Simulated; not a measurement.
# Si in place of Al at several sites of random zinc-blende (Ga, In, Al)As solid solution (64 atoms): runs compared

Aim: make Si in place of Al at several sites of random zinc-blende (Ga, In, Al)As solid solution (64 atoms), relax each, and compare their energies.

Computed with an electronic-structure code: Kohn-Sham DFT, PBE, PAW (set soft_1), plane waves.

### 1. The cell as built

The cell holds 64 atoms: 10 In, 32 As, 11 Ga and 11 Al. Its edges and angles: a = 11.554 Å, b = 11.554 Å, c = 11.554 Å, α = 90.0°, β = 90.0°, γ = 90.0°. It derives from GaAs and InAs and AlAs. Zinc-blende lattice (a = 5.777 Å, the mean of the end members), 2 x 2 x 2 cells, metal sites filled at random with 11 Ga, 10 In, 11 Al; every coordinate displaced by a Gaussian of 0.07 Å.

Limits known from the start: The Brillouin zone is sampled at Γ only, in a cell whose shortest periodic width is 12 Å.

### 2. The reference run

The reference is a single point at the end of the relaxation.

Every defect cell starts from the geometry of this run and is relaxed in the fixed cell.

Its input, with most atom lines left out:

```yaml
crystal:
  lattice:
    - [11.554, 0.0, 0.0]
    - [0.0, 11.554, 0.0]
    - [0.0, 0.0, 11.554]
  atoms:
    - { symbol: In, position: [0.99954, 0.00519, 0.99541] }
    - { symbol: As, position: [0.13284, 0.13637, 0.11842] }
    - { symbol: In, position: [0.99819, 0.25329, 0.25431] }
    - { symbol: As, position: [0.13331, 0.38144, 0.38203] }
    - { symbol: In, position: [0.25173, 0.00231, 0.25455] }
    - { symbol: As, position: [0.38258, 0.1349, 0.38317] }
    - { symbol: Ga, position: [0.2539, 0.25525, 0.99409] }
    [... atom lines 8 to 64 left out ...]
kpoints:
  mp_grid: { grid: [1, 1, 1] }
hamiltonian:
  xc: pbe
  pseudopotentials: { kind: paw, paw: { folder: soft_1 } }
scf:
  occupations: { method: gaussian, width: 0.025 }
output:
  forces: true
  stress: true
  populations: true
  dos:
    method: { smearing: { sigma: 0.15 } }
    de: 0.1
    projected: { site_lists: { Al: [Al], As: [As], Ga: [Ga], In: [In] } }
  eigenvalues: true
  write_density: true
  write_potential: true
  volumetric_format: npy
```

| Quantity | Value |
| --- | --- |
| free energy per atom | -4045.5947 eV/atom |
| r.m.s. force component | 0.00667 eV/Å |
| pressure | 3.423 GPa |

Filled and empty levels are parted by 0.645 eV at Γ alone; the mesh holds the band edges only if they fold onto it, so the gap at this level can be narrower or closed, while semilocal functionals tend to narrow gaps against experiment.

### 3. The runs

Each row is one run, on 4 threads of AMD EPYC 9B14 (Zen 4), shared host. The free energy is the program's total, comparable only between runs with the same functional, potentials and atoms.

| run | atoms | outcome | ionic steps, all passes | free energy (eV) | time | host memory (GiB) |
| --- | --- | --- | --- | --- | --- | --- |
| Single point at the start | 64 | converged | - | -258909.504 | 14 s | 2.3 |
| Relaxation | 64 | converged | 4 | -258918.063 | 39 s | 2.3 |
| Single point at the relaxed geometry | 64 | converged | - | -258918.063 | 22 s | 2.4 |
| Si on a site of Al, site Al31 | 64 | converged | 3 | -259015.225 | 50 s | 2.5 |
| Si on a site of Al, site Al63 | 64 | converged | 3 | -259015.172 | 52 s | 2.4 |
| Si on a site of Al, site Al43 | 64 | converged | 3 | -259015.266 | 48 s | 2.4 |

The surroundings of site Al43, the cheapest one, after relaxation, nearest first, numbered as they follow in the input and with coordinates relative to it.

| atom | x | y | z | distance (Å) | bonds |
| --- | --- | --- | --- | --- | --- |
| Si43 | -0.01 | 0.00 | 0.00 | 0.01 | 4 |
| As14 | -1.44 | -1.34 | 1.32 | 2.37 | 4 |
| As44 | 1.32 | 1.32 | 1.47 | 2.37 | 4 |
| As16 | -1.35 | 1.40 | -1.39 | 2.39 | 4 |
| As42 | 1.40 | -1.37 | -1.38 | 2.40 | 4 |
| Ga7 | -2.81 | 0.07 | 2.84 | 4.00 | 4 |
| Al15 | -2.84 | -0.01 | -2.83 | 4.01 | 4 |
| Ga29 | -2.82 | 2.86 | 0.02 | 4.01 | 4 |
| Ga41 | 0.01 | -2.86 | -2.83 | 4.02 | 4 |
| Ga13 | -2.84 | -2.87 | -0.07 | 4.04 | 4 |

The column of bonds counts only the pairs As-Ga within 2.88 Å, As-Al within 2.88 Å, As-In within 3.05 Å, As-Si within 2.77 Å; other neighbours, such as metal atoms beside each other in a compound, aren't counted, and periodic images can show an atom twice.

### 4. The sites compared

All these cells hold the same atoms, so their energies can be compared with no chemical potential.

| site | neighbours | mean distance (Å) | atoms within 6 Å | energy over the best site (eV) | before relaxation (eV) | gain on relaxing (eV) |
| --- | --- | --- | --- | --- | --- | --- |
| Al43 | As4 | 2.44 | 34 | 0.00 | 0.00 | 0.12 |
| Al31 | As4 | 2.45 | 34 | 0.04 | 0.03 | 0.11 |
| Al63 | As4 | 2.46 | 34 | 0.09 | 0.08 | 0.11 |

Neighbours are those of the relaxed host within 2.88 Å (As-Al); other pairs aren't counted.

### 5. What came out

The cheapest site is Al43 (4 neighbours, As4); the dearest, Al63 (4 neighbours, As4), costs 0.093 eV more. Sites with the same first shell differ by up to 0.09 eV, from their geometry, farther neighbours or both. Relaxation gains 0.11 to 0.12 eV and leaves the best site the same.

Caveats: Defects are neutral and interact with their images. Only 3 of the 11 Al sites were tried; unless symmetry makes the others alike to these, a cheaper one may exist. The change leaves an odd electron count, and these runs have no spin polarisation. The host structure and its lattice constant were typed by rule, without a check against the phase diagram. The pressure of 3.4 GPa means that a free cell would grow at this level.

The DFT runs together took 3.7 min of wall time.

[Logs are printed without paths, hosts, clocks, repeated set-up lines and the standing remarks that a program may print on its own settings, such as how far it seeks lower states.]

[Hosts, paths, dates, database ids (printed as entryN), source tags and the programs' standing remarks are cut or masked in the printed files.]
